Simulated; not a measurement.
# Random rutile alloy of IrO2 and SiO2 (96 atoms): cost and accuracy of settings

One fixed geometry of random rutile alloy of IrO2 and SiO2 (96 atoms) is solved on a ladder of settings. A setting counts as converged where the r.m.s. difference of forces stays under 1 % of the r.m.s. force.

Program: an electronic-structure code. Level of theory: Kohn-Sham DFT, PBE, PAW (set soft_2), plane waves. Results are calculated unless marked as measured.

### 1. Starting point

The cell holds 96 atoms: 20 Si, 64 O and 12 Ir. Cell: a = 8.597 Å, b = 8.597 Å, c = 11.394 Å, α = 90.0°, β = 90.0°, γ = 90.0°. It derives from IrO2 (rutile) and SiO2, repeated 2×2×4. Rutile IrO2, 2 x 2 x 4 conventional cells, 20 of 32 Ir sites given to Si at random (x = 0.625), lattice by Vegard's rule (cell 4.299, 4.299, 2.848, 90, 90, 90); every coordinate displaced by a Gaussian of 0.07 Å.

What the set-up can't give: The host structure and its lattice constant were typed by rule, without a check against the phase diagram. The main run has no spin polarisation, so moments on Ir can't form in it, and no Hubbard term. No spin–orbit coupling is included, so levels derived from the heavy atoms are approximate.

### 2. Plane-wave single point

This run is the reference for what follows, at a cutoff of 420 eV.

File input.yaml:

```yaml
crystal:
  lattice:
    - [8.5972, 0.0, 0.0]
    - [0.0, 8.5972, 0.0]
    - [0.0, 0.0, 11.3936]
  atoms:
    - { symbol: Si, position: [0.01719, 0.01725, 0.00296] }
    - { symbol: Si, position: [0.24926, 0.24691, 0.12539] }
    - { symbol: O, position: [0.14603, 0.14441, 0.98833] }
    - { symbol: O, position: [0.33607, 0.35739, 0.00614] }
    - { symbol: O, position: [0.10532, 0.40743, 0.1324] }
    - { symbol: O, position: [0.40604, 0.09796, 0.12981] }
    - { symbol: Ir, position: [0.00011, 0.00461, 0.25328] }
    - { symbol: Ir, position: [0.25423, 0.24253, 0.36568] }
    - { symbol: O, position: [0.15073, 0.15141, 0.25651] }
    - { symbol: O, position: [0.33448, 0.3353, 0.24574] }
    - { symbol: O, position: [0.08282, 0.39352, 0.36992] }
    - { symbol: O, position: [0.40767, 0.08785, 0.38141] }
    - { symbol: Ir, position: [0.98752, 0.9949, 0.50409] }
    - { symbol: Ir, position: [0.25513, 0.23625, 0.6303] }
    - { symbol: O, position: [0.14019, 0.13953, 0.5115] }
    - { symbol: O, position: [0.34552, 0.36356, 0.51181] }
    - { symbol: O, position: [0.08651, 0.41414, 0.62249] }
    - { symbol: O, position: [0.40044, 0.09557, 0.6185] }
    - { symbol: Si, position: [0.01131, 0.00894, 0.75088] }
    - { symbol: Si, position: [0.25787, 0.23022, 0.87309] }
    - { symbol: O, position: [0.15096, 0.15141, 0.74899] }
    - { symbol: O, position: [0.3373, 0.34666, 0.75523] }
    - { symbol: O, position: [0.10348, 0.38788, 0.86619] }
    - { symbol: O, position: [0.40675, 0.08402, 0.88198] }
    - { symbol: Si, position: [0.99542, 0.49066, 0.00097] }
    - { symbol: Si, position: [0.26301, 0.73461, 0.11716] }
    - { symbol: O, position: [0.15821, 0.66155, 0.00362] }
    - { symbol: O, position: [0.35145, 0.84604, 0.00416] }
    - { symbol: O, position: [0.08505, 0.91317, 0.11845] }
    - { symbol: O, position: [0.41054, 0.60271, 0.12136] }
    - { symbol: Si, position: [0.01098, 0.50009, 0.25272] }
    - { symbol: Si, position: [0.24992, 0.74933, 0.38664] }
    - { symbol: O, position: [0.14186, 0.6486, 0.24762] }
    - { symbol: O, position: [0.35193, 0.84696, 0.25211] }
    - { symbol: O, position: [0.09957, 0.89672, 0.36868] }
    - { symbol: O, position: [0.39445, 0.58495, 0.37744] }
    - { symbol: Si, position: [0.98904, 0.49226, 0.49806] }
    - { symbol: Ir, position: [0.25582, 0.75287, 0.62335] }
    - { symbol: O, position: [0.15289, 0.6361, 0.50446] }
    - { symbol: O, position: [0.35015, 0.85813, 0.48655] }
    - { symbol: O, position: [0.1071, 0.90706, 0.62829] }
    - { symbol: O, position: [0.41943, 0.59436, 0.62971] }
    - { symbol: Ir, position: [0.0088, 0.50807, 0.74878] }
    - { symbol: Si, position: [0.24834, 0.75506, 0.86734] }
    - { symbol: O, position: [0.14822, 0.65873, 0.74269] }
    - { symbol: O, position: [0.33529, 0.84733, 0.75465] }
    - { symbol: O, position: [0.09865, 0.89111, 0.85967] }
    - { symbol: O, position: [0.4103, 0.59757, 0.88713] }
    - { symbol: Si, position: [0.49781, 0.99853, 0.99926] }
    - { symbol: Ir, position: [0.75191, 0.25732, 0.1308] }
    - { symbol: O, position: [0.65414, 0.14257, 0.00168] }
    - { symbol: O, position: [0.84439, 0.3504, 0.99016] }
    - { symbol: O, position: [0.5888, 0.40509, 0.12075] }
    - { symbol: O, position: [0.9042, 0.09196, 0.12548] }
    - { symbol: Si, position: [0.5066, 0.99522, 0.24559] }
    - { symbol: Ir, position: [0.75209, 0.25821, 0.37348] }
    - { symbol: O, position: [0.66671, 0.14287, 0.24732] }
    - { symbol: O, position: [0.84888, 0.33155, 0.24776] }
    - { symbol: O, position: [0.58894, 0.39926, 0.37736] }
    - { symbol: O, position: [0.90046, 0.09089, 0.38356] }
    - { symbol: Ir, position: [0.49743, 0.02012, 0.49436] }
    - { symbol: Ir, position: [0.75059, 0.25326, 0.63492] }
    - { symbol: O, position: [0.64207, 0.14979, 0.49529] }
    - { symbol: O, position: [0.85266, 0.36003, 0.49864] }
    - { symbol: O, position: [0.61201, 0.41186, 0.63062] }
    - { symbol: O, position: [0.88924, 0.09398, 0.62175] }
    - { symbol: Si, position: [0.5079, 0.98666, 0.75128] }
    - { symbol: Si, position: [0.73997, 0.25411, 0.86813] }
    - { symbol: O, position: [0.65672, 0.14588, 0.74393] }
    - { symbol: O, position: [0.84885, 0.34762, 0.74864] }
    - { symbol: O, position: [0.60991, 0.40311, 0.87717] }
    - { symbol: O, position: [0.90695, 0.08853, 0.86829] }
    - { symbol: Ir, position: [0.4942, 0.50618, 0.00597] }
    - { symbol: Si, position: [0.7578, 0.75814, 0.12761] }
    - { symbol: O, position: [0.66243, 0.66244, 0.99994] }
    - { symbol: O, position: [0.85495, 0.85153, 0.9966] }
    - { symbol: O, position: [0.59014, 0.90586, 0.12356] }
    - { symbol: O, position: [0.90075, 0.5907, 0.12685] }
    [... 12 atom lines left out ...]
    - { symbol: Si, position: [0.48873, 0.50268, 0.74693] }
    - { symbol: Si, position: [0.74805, 0.75303, 0.87719] }
    - { symbol: O, position: [0.64937, 0.64495, 0.76037] }
    - { symbol: O, position: [0.84331, 0.84626, 0.74705] }
    - { symbol: O, position: [0.61069, 0.91303, 0.88595] }
    - { symbol: O, position: [0.91502, 0.59934, 0.8818] }
kpoints:
  mp_grid: { grid: [2, 2, 1] }
hamiltonian:
  xc: pbe
scf:
  occupations: { method: fermi_dirac, width: 0.025 }
output:
  forces: true
  stress: true
  populations: intrinsic
  dos:
    method: { smearing: { sigma: 0.08 } }
    de: 0.1
    projected: { site_lists: { Ir: [Ir], O: [O], Si: [Si] } }
  eigenvalues: true
  write_density: true
  write_potential: true
  volumetric_format: npy
  elf: true
```

Started as:

```
dft run input.yaml --threads 8 --pin off --max-ram 15872MiB --backend cpu --events-out ev --progress --plain --runs-dir out
```

Numbers of over 12 decimals in the logs are rounded to 6 here.

Log:

```text
Engine: dft, aarch64-unknown-linux-gnu
Pseudopotentials: kind: paw
Pseudopotential: Si, paw, valence charge 4, recommended cutoff 420 eV (normal), Si.paw
Pseudopotential: O, paw, valence charge 6, recommended cutoff 420 eV (normal), O.paw
Pseudopotential: Ir, paw, valence charge 17, recommended cutoff 420 eV (normal), Ir.paw
[... 5 lines on functional and potentials left out ...]
Crystal: 96 atoms, lattice volume = 842.122 Å³
Basis set: ecut = 420 eV, 16479 PW (Γ), exchange–correlation on 120×120×160 points (8 copies of the dense FFT grid, shifted against one another)
Bands: 430, of which v1, the nominal top of the filled ones, is band 334 counted from 1 (333 counted from 0)
Symmetry: 1 space group operations
Space group: P1 (ITA 1), of the structure as read, at distance tolerance 9.4e-5 Å
k-points: 4
[... 7 lines on functional and potentials left out ...]
Initial density: superposition of atomic densities (neutral atoms: chi_scale 0, normalization atom), corrected by the library's trained network
Initial wavefunctions: pseudopotential atomic-orbital guess
Functional: x = pbe(κ = 0.804, μ = 0.219515), c = pbe(β = 0.066725)
SCF iter   1: F=—  HF=-192235.739137 eV  |F-HF|=—  |Δ(HF+E_count)|=         —  Δρ=1.78e-2  dr2=6.41e0  ethr=1.77e-3  ⟨swp⟩=6.0  Hψ=7159  notcnv=0  defer=91
preconditioner: auto → Kerker (q_TF=auto, 2.625 Å⁻¹)  [metal: Δε(μ)=0.020 eV  Ē_g=15.424 eV  σ=0.025 eV  W_gap=0.19  n_scr=244 (ndim 8)  ℏωp=30.6 eV  f_vac=0.000  D(μ)=20.29/eV (n_scr^D=126)]
SCF iter   2: F=—  HF=-192235.387905 eV  |F-HF|=—  |Δ(HF+E_count)|=   3.51e-1  Δρ=7.19e-3  dr2=1.61e0  ethr=9.59e-4  ⟨swp⟩=1.0  Hψ=1980  notcnv=0  defer=171
SCF iter   3: F=—  HF=-192235.277899 eV  |F-HF|=—  |Δ(HF+E_count)|=   1.10e-1  Δρ=3.29e-3  dr2=2.32e-1  ethr=2.41e-4  ⟨swp⟩=2.0  Hψ=1411  notcnv=0  defer=342
SCF iter   4: F=—  HF=-192235.253667 eV  |F-HF|=—  |Δ(HF+E_count)|=   2.42e-2  Δρ=1.38e-3  dr2=1.18e-1  ethr=3.47e-5  ⟨swp⟩=2.0  Hψ=1415  notcnv=0  defer=342
SCF iter   5: F=—  HF=-192235.242843 eV  |F-HF|=—  |Δ(HF+E_count)|=   1.08e-2  Δρ=7.24e-4  dr2=2.49e-2  ethr=1.77e-5  ⟨swp⟩=1.0  Hψ=1378  notcnv=0  defer=342
SCF iter   6: F=—  HF=-192235.239674 eV  |F-HF|=—  |Δ(HF+E_count)|=   3.17e-3  Δρ=3.83e-4  dr2=7.75e-3  ethr=3.73e-6  ⟨swp⟩=2.2  Hψ=2179  notcnv=0  defer=342
SCF iter   7: F=—  HF=-192235.238540 eV  |F-HF|=—  |Δ(HF+E_count)|=   1.13e-3  Δρ=2.71e-4  dr2=2.05e-3  ethr=1.16e-6  ⟨swp⟩=2.5  Hψ=2261  notcnv=0  defer=342
SCF iter   8: F=—  HF=-192235.238229 eV  |F-HF|=—  |Δ(HF+E_count)|=   3.11e-4  Δρ=1.52e-4  dr2=7.03e-4  ethr=3.06e-7  ⟨swp⟩=3.0  Hψ=2818  notcnv=0  defer=342
SCF iter   9: F=—  HF=-192235.238150 eV  |F-HF|=—  |Δ(HF+E_count)|=   7.87e-5  Δρ=7.20e-5  dr2=1.55e-4  ethr=1.05e-7  ⟨swp⟩=1.0  Hψ=1378  notcnv=0  defer=342
SCF iter  10: F=—  HF=-192235.238129 eV  |F-HF|=—  |Δ(HF+E_count)|=   2.11e-5  Δρ=3.79e-5  dr2=3.75e-5  ethr=2.32e-8  ⟨swp⟩=3.0  Hψ=2254  notcnv=0  defer=342
SCF iter  11: F=—  HF=-192235.237215 eV  |F-HF|=—  |Δ(HF+E_count)|=   9.14e-4  Δρ=1.83e-5  dr2=1.06e-5  ethr=5.61e-9  ⟨swp⟩=2.0  Hψ=2610  notcnv=0  defer=342
SCF iter  12: F=—  HF=-192235.237214 eV  |F-HF|=—  |Δ(HF+E_count)|=   1.37e-6  Δρ=9.17e-6  dr2=2.27e-6  ethr=1.59e-9  ⟨swp⟩=3.0  Hψ=2249  notcnv=0  defer=342
SCF iter  13: F=—  HF=-192235.237214 eV  |F-HF|=—  |Δ(HF+E_count)|=   2.96e-7  Δρ=5.14e-6  dr2=6.48e-7  ethr=3.40e-10  ⟨swp⟩=3.0  Hψ=2309  notcnv=0  defer=342
SCF iter  14: F=—  HF=-192235.237213 eV  |F-HF|=—  |Δ(HF+E_count)|=   7.35e-8  Δρ=2.90e-6  dr2=2.76e-7  ethr=9.70e-11  ⟨swp⟩=1.0  Hψ=1378  notcnv=0  defer=342
SCF iter  15: F=-192235.237213 eV  HF=-192235.237213 eV  |F-HF|=6.57e-8  |Δ(HF+E_count)|=   3.53e-8  Δρ=1.23e-6  dr2=7.27e-8  ethr=1.50e-11  ⟨swp⟩=15.8  Hψ=13819  notcnv=0
SCF 1 converged in 15 iterations: F = -192235.237213 eV  dr2 = 7.27e-8
  greatest PAW one-centre occupation: 1.001 electrons in one spin orbital (limit 2), on the Ir atom at site 60 (counted from 0), in its partial waves of l = 1
SCF converged after 15 iterations
Free energy (F): -192235.237213 eV
Harris-Foulkes:  -192235.237213 eV  (|F-HF|=6.57e-8)
Internal energy: -192235.175521 eV  (E = F + TS)
E sigma→0 (E₀):  -192235.206367 eV
Entropy (-TS):   -0.061692 eV (-0.643 meV/atom)
Fermi energy:    13.730969 eV
--- Per-component energies (eV) ---
  E_band       = -2064.471093
  E_kinetic    = 19923.054541
  E_local      = -50482.519769  (includes V_loc(G=0)·N_el)
  E_nonlocal   = 4432.229953
  E_hartree    = 19951.212332
  E_xc         = -9100.634711
  E_vxc        = -10652.203275  (∫ρ·V_xc dr)
  E_paw        = -131113.180110  (= ΣΔE_a)
  E_vpaw       = -5187.630221  (= ΣTr[D̂ρ^β])
  E_aug_tail   = 0.162187  (compensation charges beyond the density's cutoff)
  E_ewald      = -45845.499943
  E_smearing   = -0.061692  (= −TS)
  E_closure    = 0.000000  (closes the sum)
  Σ components = -192235.237213   (vs F -192235.237213, Δ=0.00e0)
--- Forces (eV/Å), atoms counted from 1 ---
  atom   1  Si    -5.89313855    -5.13674068    -1.60022955
  atom   2  Si     0.41286607     0.82814903    -1.26610090
  atom   3  O      4.39109910     3.81773069     0.99702529
  atom   4  O     -3.33483809    -5.11809946    -0.49970144
  atom   5  O     -1.07031808    -1.33565223    -1.68112141
  atom   6  O     -1.07873441     0.57416726    -0.99270303
  atom   7  Ir    -1.45745244    -2.23523430    -1.78566489
  atom   8  Ir    -1.79399682     0.81328514    16.37196418
  atom   9  O     -1.08424156    -1.00519215    -8.69488671
  atom  10  O      3.46456785     3.39449476    -6.91666268
  atom  11  O     -0.15763464     1.36257093     0.19386621
  atom  12  O     -6.68008099     6.27772645   -15.19392329
  atom  13  Ir     3.79944779    -4.09999633     0.42842177
  atom  14  Ir    -3.74528704     7.31320866    -5.04076946
[...]
atom  95  O     -1.40919384    -0.94988442    -2.57576458
  atom  96  O     -1.62205537     1.52126251     2.90800902
  max |Σ_I F_I| component: 4.75e-5 eV/Å
--- Stress (GPa, compression-positive) ---
       28.215315       1.062685       1.286886
        1.062684      28.635248      -1.187843
        1.286887      -1.187843      43.452331
  P = ⅓ Tr σ = 33.4343 GPa (334.343 kbar)
--- Band table (eV) ---
  k-point 0: bands = ["-80.8917", "-80.2457", "-79.9896", "-79.9626", [... 414 levels ...], "23.0610", "23.0853", "23.2155", "23.2460", "23.3058", "23.3193", "23.3789", "23.3956", "23.4873", "23.5478", "23.6400", "23.6605"]
[...]
--- intrinsic populations: 96 sites ---
  site symbol       q [e]
     0     Si      2.4157
     1     Si      2.5054
     2      O      6.7907
[...]
95      O      6.7672
  spilling = 0.000000 (of n_electrons = 668.000000)
```

Run time: 45 s. Hardware: 8 threads of Arm Neoverse V2, shared host; peak memory 6.2 GiB; 5.5 min of CPU time.

In the SCF lines HF is the Harris–Foulkes energy and dr2 the Hartree energy of the density residual, in eV; the loop may stop once dr2 is under the threshold and the program's other checks hold. Hψ counts applications of the Hamiltonian.

Read from the output:

```
free energy                             : -192235.2372 eV
free energy per atom                    : -2002.4504 eV/atom
SCF cycles                              : 15
pressure                                : 33.43 GPa
r.m.s. force component                  : 3.627 eV/Å
longest force                           : 17.75 eV/Å
Fermi energy                            : 13.73 eV
levels partly filled by over 2 per cent : 12
```

The r.m.s. force component of 3.6 eV/Å and the pressure of 33 GPa set the scale for the differences below.

### 3. Functional PBEsol

PBEsol restores the gradient expansion of exchange for slowly varying densities and usually gives shorter bonds in solids than PBE.

This step: Kohn-Sham DFT, PBEsol, PAW (set soft_2), plane waves.

input.yaml, the sections that differ from step 2:

```yaml
hamiltonian:
  xc: pbesol
output:
  forces: true
  stress: true
  populations: intrinsic
  dos:
    method: { smearing: { sigma: 0.1 } }
    de: 0.1
    projected: { site_lists: { Ir: [Ir], O: [O], Si: [Si] } }
  eigenvalues: true
# crystal, kpoints, scf: as in step 2
```

Log:

```text
[...]
Crystal: 96 atoms, lattice volume = 842.122 Å³
Basis set: ecut = 420 eV, 16479 PW (Γ), exchange–correlation on 120×120×160 points (8 copies of the dense FFT grid, shifted against one another)
Bands: 430, of which v1, the nominal top of the filled ones, is band 334 counted from 1 (333 counted from 0)
Symmetry: 1 space group operations
[...]
k-points: 4
[...]
SCF iter   1: F=—  HF=-189904.793286 eV  |F-HF|=—  |Δ(HF+E_count)|=         —  Δρ=2.36e-2  dr2=7.55e0  ethr=1.77e-3  ⟨swp⟩=6.0  Hψ=7198  notcnv=0  defer=88
[...]
SCF iter  14: F=—  HF=-189903.797230 eV  |F-HF|=—  |Δ(HF+E_count)|=   1.01e-7  Δρ=2.53e-6  dr2=2.11e-7  ethr=1.09e-10  ⟨swp⟩=2.8  Hψ=2287  notcnv=0  defer=341
SCF iter  15: F=-189903.797230 eV  HF=-189903.797230 eV  |F-HF|=5.75e-8  |Δ(HF+E_count)|=   2.60e-8  Δρ=1.39e-6  dr2=6.35e-8  ethr=1.50e-11  ⟨swp⟩=12.8  Hψ=7823  notcnv=0
SCF 1 converged in 15 iterations: F = -189903.797230 eV  dr2 = 6.35e-8
[...]
SCF converged after 15 iterations
Free energy (F): -189903.797230 eV
[...]
Internal energy: -189903.736869 eV  (E = F + TS)
E sigma→0 (E₀):  -189903.767050 eV
Entropy (-TS):   -0.060361 eV (-0.629 meV/atom)
Fermi energy:    13.609947 eV
[...]
Σ components = -189903.797230   (vs F -189903.797230, Δ=0.00e0)
--- Forces (eV/Å), atoms counted from 1 ---
  atom   1  Si    -5.87406810    -5.11021366    -1.60020463
  atom   2  Si     0.40462495     0.82125465    -1.24888727
  atom   3  O      4.38402964     3.81982649     0.96338362
  atom   4  O     -3.16191533    -4.90923064    -0.47750759
[...]
atom  96  O     -1.49983726     1.40381900     2.72054674
  max |Σ_I F_I| component: 6.40e-5 eV/Å
--- Stress (GPa, compression-positive) ---
       20.010769       1.042736       1.271193
        1.042736      20.393640      -1.183136
        1.271193      -1.183136      34.547037
  P = ⅓ Tr σ = 24.9838 GPa (249.838 kbar)
--- Band table (eV) ---
[...]
--- intrinsic populations: 96 sites ---
  site symbol       q [e]
     0     Si      2.4412
     1     Si      2.5293
     2      O      6.7773
[...]
95      O      6.7556
  spilling = -0.000000 (of n_electrons = 668.000000)
```

Run time: 40 s. Hardware: 8 threads; peak memory 6.1 GiB.

Forces differ from the reference by 114 meV/Å r.m.s., 3.1 % of their size; the pressure by -8.5 GPa.

### 4. Accuracy high

The program's preset is set to high. The cutoff stays at 420 eV, so this doesn't test the plane-wave basis.

This step: Kohn-Sham DFT, PBE, PAW (set soft_2), plane waves.

input.yaml, the sections that differ from step 3:

```yaml
hamiltonian:
  xc: pbe
output:
  forces: true
  stress: true
  populations: true
  dos:
    method: { smearing: { sigma: 0.15 } }
    de: 0.1
    projected: { site_lists: { Ir: [Ir], O: [O], Si: [Si] } }
  eigenvalues: true
accuracy: high
# crystal, kpoints, scf: as in step 3
```

Log:

```text
[...]
Crystal: 96 atoms, lattice volume = 842.122 Å³
Basis set: ecut = 420 eV, 16479 PW (Γ), exchange–correlation on 144×144×180 points (8 copies of the dense FFT grid, shifted against one another)
Bands: 430, of which v1, the nominal top of the filled ones, is band 334 counted from 1 (333 counted from 0)
Symmetry: 1 space group operations
[...]
k-points: 4
[...]
SCF iter   1: F=—  HF=-192235.738965 eV  |F-HF|=—  |Δ(HF+E_count)|=         —  Δρ=1.78e-2  dr2=6.41e0  ethr=1.77e-3  ⟨swp⟩=6.0  Hψ=7159  notcnv=0  defer=91
[...]
SCF iter  18: F=—  HF=-192235.237213 eV  |F-HF|=—  |Δ(HF+E_count)|=  5.82e-10  Δρ=3.01e-7  dr2=2.76e-9  ethr=1.00e-12  ⟨swp⟩=1.5  Hψ=2041  notcnv=0
SCF iter  19: F=-192235.237213 eV  HF=-192235.237213 eV  |F-HF|=6.40e-10  |Δ(HF+E_count)|=  1.75e-10  Δρ=1.41e-7  dr2=6.12e-10  ethr=1.00e-12  ⟨swp⟩=2.0  Hψ=4008  notcnv=0
SCF 1 converged in 19 iterations: F = -192235.237213 eV  dr2 = 6.12e-10
[...]
SCF converged after 19 iterations
Free energy (F): -192235.237213 eV
[...]
Internal energy: -192235.175520 eV  (E = F + TS)
E sigma→0 (E₀):  -192235.206367 eV
Entropy (-TS):   -0.061693 eV (-0.643 meV/atom)
Fermi energy:    13.730957 eV
[...]
Σ components = -192235.237213   (vs F -192235.237213, Δ=0.00e0)
--- Forces (eV/Å), atoms counted from 1 ---
  atom   1  Si    -5.89315649    -5.13675693    -1.60027763
  atom   2  Si     0.41289277     0.82805390    -1.26607984
  atom   3  O      4.39111425     3.81776401     0.99705183
  atom   4  O     -3.33481413    -5.11806114    -0.49969589
[...]
atom  96  O     -1.62203825     1.52124710     2.90803734
  max |Σ_I F_I| component: 1.13e-5 eV/Å
--- Stress (GPa, compression-positive) ---
       28.215338       1.062684       1.286902
        1.062684      28.635280      -1.187831
        1.286902      -1.187832      43.452395
  P = ⅓ Tr σ = 33.4343 GPa (334.343 kbar)
--- Band table (eV) ---
[...]
--- Löwdin populations: 96 sites ---
  site symbol       q [e]
     0     Si      2.4027
     1     Si      2.4928
     2      O      6.7037
[...]
95      O      6.6911
  spilling = 0.008150 (of n_electrons = 668.000000)
```

Elapsed: 46 s, on 8 threads; peak memory 6.2 GiB; 5.9 min of CPU time.

Forces differ from the reference by 0.028 meV/Å r.m.s., 8.0e-4 % of their size, well within a tolerance of 1 %.

[end of part 1 of 3]

[Logs are printed without paths, hosts, clocks, repeated set-up lines and the standing remarks that a program may print on its own settings, such as how far it seeks lower states.]

[Hosts, paths, dates, database ids (printed as entryN), source tags and the programs' standing remarks are cut or masked in the printed files.]
